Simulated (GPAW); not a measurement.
**1T-ZrSSe monolayer: simulated STM images**

Wanted: filled- and empty-state images of 1T-ZrSSe monolayer, with its work function.

Main program and level: GPAW 26.7.0; GPAW, PAW setups; layer in a repeated cell with vacuum, relaxation of atoms and in-plane cell, in the first sound run; inputs show where later runs differ.

**1. Set-up**

The cell holds 3 atoms: 1 Se, 1 Zr and 1 S. Its edges and angles: a = 3.740 Å, b = 3.740 Å, c = 19.302 Å, α = 90.0°, β = 90.0°, γ = 120.0°. Vacuum lies along c.

**2. Relaxing the atoms**

The atoms are relaxed first, since the surface dipole, and with it the work function, follows the positions of the outer layers.

Input file run.py:

```python
import json
import numpy as np
from ase import Atoms
from ase.filters import FrechetCellFilter
from ase.optimize import BFGS
from gpaw import GPAW, PW

slab = Atoms(
    ['Se', 'Zr', 'S'],
    positions=[
        [1.87000, 1.07965, 8.00000],
        [0.00000, 0.00000, 9.77468],
        [-0.00000, 2.15929, 11.30226]],
    cell=[[3.74, 0.0, 0.0], [-1.87, 3.23894, 0.0], [0.0, 0.0, 19.3023]],
    pbc=[True, True, True])

slab.calc = GPAW(mode=PW(600), xc='PBE', kpts={'size': (9, 9, 1), 'gamma': True},
                 occupations={'name': 'fermi-dirac', 'width': 0.05}, nbands='160%',
                 convergence={'density': 1e-05}, maxiter=200,
                 symmetry={'tolerance': 1e-3}, txt='slab.txt')
result = {}
# The in-plane cell is free; stress needs a cell that repeats along all three vectors
path = []
opt = BFGS(FrechetCellFilter(slab, mask=[1, 1, 0, 0, 0, 1]), maxstep=0.2)
opt.attach(lambda: path.append((slab.get_potential_energy(), slab.positions.tolist(), slab.get_forces().tolist())))
result['relaxed'] = bool(opt.run(fmax=0.02, steps=45))
result['path'] = path
result['cell'] = slab.cell.tolist()
print('in-plane lattice', slab.cell.cellpar().round(4)[[0, 1, 5]])
energy = slab.get_potential_energy()
fermi = slab.calc.get_fermi_level()
v = slab.calc.get_electrostatic_potential().mean((0, 1)) - fermi
n = slab.calc.get_pseudo_density().mean((0, 1))
L = slab.cell[2, 2]
z = np.arange(len(v)) * L / len(v)
low, high = slab.positions[:, 2].min(), slab.positions[:, 2].max()
below, above = np.interp([low - 5.8, high + 5.8], z, v)
slopes = [np.interp(x, z, np.gradient(v, z)) for x in (low - 5.8, high + 5.8)]
eps = np.array([[slab.calc.get_eigenvalues(k, s) for k in range(len(slab.calc.get_ibz_k_points()))]
                for s in range(slab.calc.get_number_of_spins())]) - fermi
top, bottom = eps[eps < 0].max(), eps[eps > 0].min()
dipole = slab.get_dipole_moment()[2]
print(f'energy {energy:.4f} eV, Fermi level {fermi:.4f} eV, dipole {dipole:.5f} e A')
print(f'potential 5.8 A off the faces, from the Fermi level: lower {below:.4f} eV, upper {above:.4f} eV')
print(f'slope of the potential there: lower {slopes[0]:.5f}, upper {slopes[1]:.5f} eV/A')
print(f'nearest levels on the mesh: {top:.4f} and {bottom:.4f} eV')
print('magnetic moment', round(slab.get_magnetic_moment(), 3))
result.update(energy=energy, fermi=fermi, dipole=dipole, below=below, above=above, slopes=slopes, edges=[top, bottom],
              z=z.tolist(), v=v.tolist(), n=n.tolist(), positions=slab.positions.tolist(),
              forces=slab.get_forces(apply_constraint=False).tolist(), moments=slab.get_magnetic_moments().tolist())
json.dump(result, open('result.json', 'w'))
```

The run is started by

```console
$ OMP_NUM_THREADS=1 OPENBLAS_NUM_THREADS=1 python run.py
```

Log:

```text
Step          Energy          fmax
BFGS:    0      -19.212322        1.341048
BFGS:    1      -19.270822        1.126309
BFGS:    2      -19.383940        0.382368
BFGS:    3      -19.388620        0.231582
BFGS:    4      -19.391831        0.165404
BFGS:    5      -19.400975        0.162229
BFGS:    6      -19.403206        0.086214
BFGS:    7      -19.403637        0.033752
BFGS:    8      -19.403659        0.020513
BFGS:    9      -19.403671        0.007228
in-plane lattice [  3.7367   3.7367 120.    ]
energy -19.4037 eV, Fermi level -2.0067 eV, dipole 0.00418 e A
potential 5.8 A off the faces, from the Fermi level: lower 5.5273 eV, upper 5.5124 eV
slope of the potential there: lower 0.00318, upper 0.00320 eV/A
nearest levels on the mesh: -0.3470 and 0.4049 eV
magnetic moment 0.0
```

The job ended after 4.7 min (1 thread of Arm Neoverse V2, shared host; peak memory 0.37 GiB).

This step gave:

| Property | Result |
| --- | --- |
| dipole along the normal | 0.004183 e·Å |
| levels nearest the Fermi level on the mesh | -0.3470, 0.4049 eV from the Fermi level |

The electrostatic potential energy of an electron (without an applied field's), less the Fermi level, planar mean by z:

| z (Å) | electrostatic potential energy of an electron (without an applied field's), less the Fermi level, planar mean (eV) |
| --- | --- |
| 0 | 5.52 |
| 1 | 5.52 |
| 2 | 5.53 |
| 3 | 5.53 |
| 4 | 5.53 |
| 5 | 5.53 |
| 6 | 5.47 |
| 7 | 4.15 |
| 8 | -13.1 |
| 9 | -4.95 |
| 10 | -14.6 |
| 11 | -12.1 |
| 12 | 2.74 |
| 13 | 5.38 |
| 14 | 5.50 |
| 15 | 5.51 |
| 16 | 5.51 |
| 17 | 5.51 |
| 18 | 5.52 |
| 19 | 5.52 |

The pseudo valence density, planar mean by z:

| z (Å) | pseudo valence density, planar mean (e/Å³) |
| --- | --- |
| 4.5 | 3.7e-5 |
| 5.0 | 1.6e-4 |
| 5.5 | 7.4e-4 |
| 6.0 | 0.00341 |
| 6.5 | 0.0159 |
| 7.0 | 0.0711 |
| 7.5 | 0.237 |
| 8.0 | 0.228 |
| 8.5 | 0.354 |
| 9.0 | 0.346 |
| 9.5 | 0.683 |
| 10.0 | 0.768 |
| 10.5 | 0.421 |
| 11.0 | 0.357 |
| 11.5 | 0.313 |
| 12.0 | 0.140 |
| 12.5 | 0.0328 |
| 13.0 | 0.00664 |
| 13.5 | 0.00134 |
| 14.0 | 2.8e-4 |
| 14.5 | 5.7e-5 |

The relaxation lowered the energy of the cell by 0.192 eV (energies extrapolated to zero smearing; the optimiser's log prints free energies). The largest force left on a free atom is 0.0072 eV/Å.

**3. Plane waves, PBE**

The work function is the vacuum plateau of the electrostatic potential less the Fermi level; a dipole layer lets the two faces have plateaus of their own.

This step: GPAW, PAW setups; slab in vacuum (GPAW 26.7.0).

The cell differs from the one that the last finished run ended in (c 19.302 → 19.025 Å).

Input file run.py:

```python
import json
import numpy as np
from ase import Atoms
from ase.dft.stm import STM
from gpaw import GPAW, PW

slab = Atoms(
    ['Se', 'Zr', 'S'],
    positions=[
        [1.86835, 1.07870, 8.00000],
        [-0.00000, -0.00000, 9.63753],
        [0.00000, 2.15739, 11.02499]],
    cell=[[3.73671, 0.0, 0.0], [-1.86835, 3.23609, 0.0], [0.0, 0.0, 19.025]],
    pbc=[True, True, False])

slab.calc = GPAW(mode=PW(400), xc='PBE', kpts={'size': (9, 9, 1), 'gamma': True},
                 occupations={'name': 'fermi-dirac', 'width': 0.05}, nbands='160%',
                 convergence={'density': 1e-05}, maxiter=200,
                 poissonsolver={'dipolelayer': 'xy'},
                 symmetry={'tolerance': 1e-3}, txt='slab.txt')
result = {}
energy = slab.get_potential_energy()
fermi = slab.calc.get_fermi_level()
v = slab.calc.get_electrostatic_potential().mean((0, 1)) - fermi
n = slab.calc.get_pseudo_density().mean((0, 1))
L = slab.cell[2, 2]
z = np.arange(len(v)) * L / len(v)
low, high = slab.positions[:, 2].min(), slab.positions[:, 2].max()
below, above = np.interp([low - 5.8, high + 5.8], z, v)
slopes = [np.interp(x, z, np.gradient(v, z)) for x in (low - 5.8, high + 5.8)]
eps = np.array([[slab.calc.get_eigenvalues(k, s) for k in range(len(slab.calc.get_ibz_k_points()))]
                for s in range(slab.calc.get_number_of_spins())]) - fermi
top, bottom = eps[eps < 0].max(), eps[eps > 0].min()
dipole = slab.get_dipole_moment()[2]
print(f'energy {energy:.4f} eV, Fermi level {fermi:.4f} eV, dipole {dipole:.5f} e A')
print(f'potential 5.8 A off the faces, from the Fermi level: lower {below:.4f} eV, upper {above:.4f} eV')
print(f'slope of the potential there: lower {slopes[0]:.5f}, upper {slopes[1]:.5f} eV/A')
print(f'nearest levels on the mesh: {top:.4f} and {bottom:.4f} eV')
print('magnetic moment', round(slab.get_magnetic_moment(), 3))
result.update(energy=energy, fermi=fermi, dipole=dipole, below=below, above=above, slopes=slopes, edges=[top, bottom],
              z=z.tolist(), v=v.tolist(), n=n.tolist(), positions=slab.positions.tolist(),
              forces=slab.get_forces(apply_constraint=False).tolist(), moments=slab.get_magnetic_moments().tolist())

# Images need the states of the whole zone, up to time reversal
slab.calc = slab.calc.fixed_density(symmetry={'point_group': False}, txt='states.txt', nbands='220%',
                                    convergence={'bands': 'CBM+0.8'})
stm = STM(slab)
result['stm'] = []
for bias in [-0.5, 0.5]:
    height = high + 3.5
    current = stm.get_averaged_current(bias, height)
    x, y, h = stm.scan(bias, current)
    i, f = divmod(height / L * stm.ldos.shape[2], 1)
    I = abs((1 - f) * stm.ldos[:, :, int(i)] + f * stm.ldos[:, :, int(i) + 1])
    print(f'bias {bias} V: mean current at 3.5 A {current:.4e}, corrugation {np.ptp(h):.4f} A')
    result['stm'].append(dict(bias=bias, current=current, h=(h - high).tolist(), I=I.tolist()))
json.dump(result, open('result.json', 'w'))
```

Log:

```text
energy -19.3168 eV, Fermi level -1.9567 eV, dipole 0.00313 e A
potential 5.8 A off the faces, from the Fermi level: lower 5.5440 eV, upper 5.4982 eV
slope of the potential there: lower -0.00003, upper 0.00002 eV/A
nearest levels on the mesh: -0.3465 and 0.4045 eV
magnetic moment 0.0
bias -0.5 V: mean current at 3.5 A 1.3489e-09, corrugation 14.7359 A
bias 0.5 V: mean current at 3.5 A 5.2412e-07, corrugation 0.8367 A
```

Wall time 63 s (1 thread); peak memory 0.34 GiB.

Numbers from this step:

```
dipole along the normal                    : 0.003129 e·Å
levels nearest the Fermi level on the mesh : -0.3465, 0.4045 eV from the Fermi level
upper work function                        : 5.498 eV
lower work function                        : 5.544 eV
corrugation 0.5                            : 0.8367 Å
upper ionisation energy                    : 5.845 eV
```

Electrostatic potential energy of an electron (without an applied field's), less the Fermi level, planar mean against z:

| z (Å) | electrostatic potential energy of an electron (without an applied field's), less the Fermi level, planar mean (eV) |
| --- | --- |
| 0 | 5.52 |
| 1 | 5.54 |
| 2 | 5.54 |
| 3 | 5.54 |
| 4 | 5.54 |
| 5 | 5.54 |
| 6 | 5.44 |
| 7 | 3.42 |
| 8 | -14.7 |
| 9 | -6.40 |
| 10 | -12.0 |
| 11 | -13.3 |
| 12 | 3.69 |
| 13 | 5.42 |
| 14 | 5.49 |
| 15 | 5.50 |
| 16 | 5.50 |
| 17 | 5.50 |
| 18 | 5.50 |

The pseudo valence density, planar mean by z:

| z (Å) | pseudo valence density, planar mean (e/Å³) |
| --- | --- |
| 4 | 1.1e-5 |
| 5 | 2.6e-4 |
| 6 | 0.00538 |
| 7 | 0.103 |
| 8 | 0.196 |
| 9 | 0.386 |
| 10 | 0.628 |
| 11 | 0.319 |
| 12 | 0.0973 |
| 13 | 0.00436 |
| 14 | 1.8e-4 |
| 15 | 7.6e-6 |

Tip height over the top atom over a1 and a2. Sample bias 0.5 V, constant current at the mean current 3.5 Å over the top atom.

Values in Å, 12 rows by 16 columns, each cell a mean:
```
3.01 3.12 3.26 3.39 3.49 3.56 3.61 3.64 3.63 3.60 3.54 3.46 3.35 3.22 3.09 3.00
3.17 3.29 3.42 3.51 3.60 3.66 3.69 3.69 3.68 3.63 3.56 3.47 3.36 3.23 3.12 3.09
3.35 3.46 3.56 3.64 3.69 3.72 3.74 3.73 3.70 3.64 3.56 3.46 3.35 3.26 3.22 3.25
3.46 3.55 3.63 3.69 3.73 3.75 3.75 3.73 3.69 3.62 3.54 3.45 3.36 3.31 3.31 3.36
3.55 3.62 3.68 3.72 3.74 3.74 3.73 3.70 3.64 3.57 3.51 3.44 3.39 3.38 3.41 3.48
3.57 3.63 3.67 3.70 3.71 3.70 3.68 3.64 3.58 3.53 3.47 3.43 3.41 3.42 3.46 3.52
3.55 3.59 3.62 3.63 3.63 3.61 3.58 3.55 3.51 3.47 3.44 3.42 3.42 3.45 3.48 3.52
3.50 3.52 3.53 3.53 3.53 3.51 3.50 3.48 3.45 3.43 3.41 3.41 3.42 3.44 3.46 3.49
3.37 3.38 3.38 3.38 3.37 3.37 3.39 3.40 3.41 3.42 3.42 3.42 3.41 3.40 3.38 3.37
3.23 3.22 3.22 3.24 3.27 3.31 3.36 3.40 3.43 3.45 3.44 3.42 3.39 3.35 3.30 3.26
3.04 3.03 3.08 3.15 3.24 3.33 3.41 3.47 3.50 3.50 3.48 3.44 3.36 3.28 3.18 3.09
2.94 2.99 3.09 3.22 3.33 3.43 3.50 3.54 3.55 3.54 3.51 3.44 3.35 3.24 3.11 3.00
```
Columns: a1 from 0 to 0.944; rows upwards: a2 from 0 to 0.944.

Local density of states summed over the bias window over a1 and a2. Sample bias 0.5 V, constant height 3.5 Å over the top atom.

Ten even steps from '_' (0.09 × 1e-6 arbitrary) to '@' (1.20 × 1e-6 arbitrary):
```
______..::--==++++++++==--::..______
____..::--++**********++--::..______
....::==++**########**++==::....____
..::--++**##%%%%%%##**++--::........
::--++**##%%@@@@%%##**++--::::....::
--==**##%%@@@@@@%%##**==--::::::::::
==++**##%%@@@@%%##**++==--::::::::--
==++**##%%%%%%##**++====--::::::--==
++++**########**++++==----::::----==
==++**********++====--------------==
====++++++++======------::::------==
------==--------------::::::--------
::::::::::::::::::::--::::--::::::::
..........::::::::::------::::::::::
..____......::::::--------::::::....
________....::::----------::::....__
________..::::--========--::::..____
______....::--====++====--::....____
```
Columns: a1 from 0 to 0.944; rows upwards: a2 from 0 to 0.944.

The layer is gapped, so the Fermi level lies somewhere inside the gap, set by smearing and numerics, and these work functions are no property of the material; the band edges below the vacuum level are. The potential is flat to 2.9e-5 eV/Å where it is read, so the vacuum is wide enough. At -0.5 V the search found no usable constant-current contour near the set height, so the printed corrugation is no image; it is left out.

**4. A changed run**

One more run, with changed settings.

run.py: that of step 3 with these lines changed.

```diff
@@ -3,3 +3,2 @@
 from ase import Atoms
-from ase.dft.stm import STM
 from gpaw import GPAW, PW
@@ -15,5 +14,5 @@
 
-slab.calc = GPAW(mode=PW(400), xc='PBE', kpts={'size': (9, 9, 1), 'gamma': True},
+slab.calc = GPAW(mode=PW(400), xc='PBE', kpts={'size': (1, 1, 1), 'gamma': True},
                  occupations={'name': 'fermi-dirac', 'width': 0.05}, nbands='160%',
-                 convergence={'density': 1e-05}, maxiter=200,
+                 convergence={'density': 1e-05}, maxiter=100,
                  poissonsolver={'dipolelayer': 'xy'},
@@ -42,16 +41,2 @@
               forces=slab.get_forces(apply_constraint=False).tolist(), moments=slab.get_magnetic_moments().tolist())
-
-# Images need the states of the whole zone, up to time reversal
-slab.calc = slab.calc.fixed_density(symmetry={'point_group': False}, txt='states.txt', nbands='220%',
-                                    convergence={'bands': 'CBM+0.8'})
-stm = STM(slab)
-result['stm'] = []
-for bias in [-0.5, 0.5]:
-    height = high + 3.5
-    current = stm.get_averaged_current(bias, height)
-    x, y, h = stm.scan(bias, current)
-    i, f = divmod(height / L * stm.ldos.shape[2], 1)
-    I = abs((1 - f) * stm.ldos[:, :, int(i)] + f * stm.ldos[:, :, int(i) + 1])
-    print(f'bias {bias} V: mean current at 3.5 A {current:.4e}, corrugation {np.ptp(h):.4f} A')
-    result['stm'].append(dict(bias=bias, current=current, h=(h - high).tolist(), I=I.tolist()))
 json.dump(result, open('result.json', 'w'))
```

Log:

```text
energy -12.7920 eV, Fermi level -1.7484 eV, dipole 0.04323 e A
potential 5.8 A off the faces, from the Fermi level: lower 5.8504 eV, upper 5.2042 eV
slope of the potential there: lower -0.00005, upper 0.00003 eV/A
nearest levels on the mesh: -0.5150 and 0.5145 eV
magnetic moment 0.0
```

Wall time 3.3 s (1 thread); peak memory 0.16 GiB.

The run finished. A setting was moved off its sound value on purpose, so it serves as a test and not as the result.

The fault put into the input: one k-point (kpts = [1, 1]).

The two runs compared:

| quantity | this run | sound run | difference |
| --- | --- | --- | --- |
| dipole along the normal (e·Å) | 0.043231 | 0.0031294 | 0.0401 |
| upper work function (eV) | 5.2042 | 5.4982 | -0.294 |
| lower work function (eV) | 5.8504 | 5.5440 | 0.306 |
| upper ionisation energy (eV) | 5.7192 | 5.8448 | -0.126 |

One result that differs is the upper work function, 5.20 eV against 5.50 eV.

**5. Summary of results**

```
work function, upper and lower face (Fermi level placed in the gap by the smearing) : 5.498 and 5.544 eV
ionisation energy from the upper face (highest filled level on the mesh)            : 5.84 eV
electron affinity from the upper face (lowest empty Kohn-Sham level on the mesh)    : 5.09 eV
dipole along the normal                                                             : 0.00313 e Å
corrugation at 0.5 V                                                                : 0.837 Å
```

At 0.5 V the tip height varies by 0.84 Å over the cell. Negative sample bias images filled states, positive bias empty ones. The levels nearest the Fermi level on the mesh lie 0.751 eV apart, so the slab is gapped there: the smearing puts the Fermi level inside the gap, and from either face the ionisation energy is the work function plus 0.35 eV. Both are Kohn-Sham levels on the mesh, and semilocal gaps are too small, so the affinity tends to come out too large and the ionisation energy too small. The images are of Tersoff-Hamann type: an s-wave tip, no tip-sample forces, heights closer than in a microscope. Biases count from a Fermi level whose place in the gap is arbitrary, so only their reach past the band edges has a meaning. The layer's cell and atoms come from the relaxation; spin-orbit coupling and temperature are left out.

[Logs are printed without paths, hosts, clocks, repeated set-up lines and the standing remarks that a program may print on its own settings, such as how far it seeks lower states.]

[Hosts, paths, dates, database ids (printed as entryN), source tags and the programs' standing remarks are cut or masked in the printed files.]
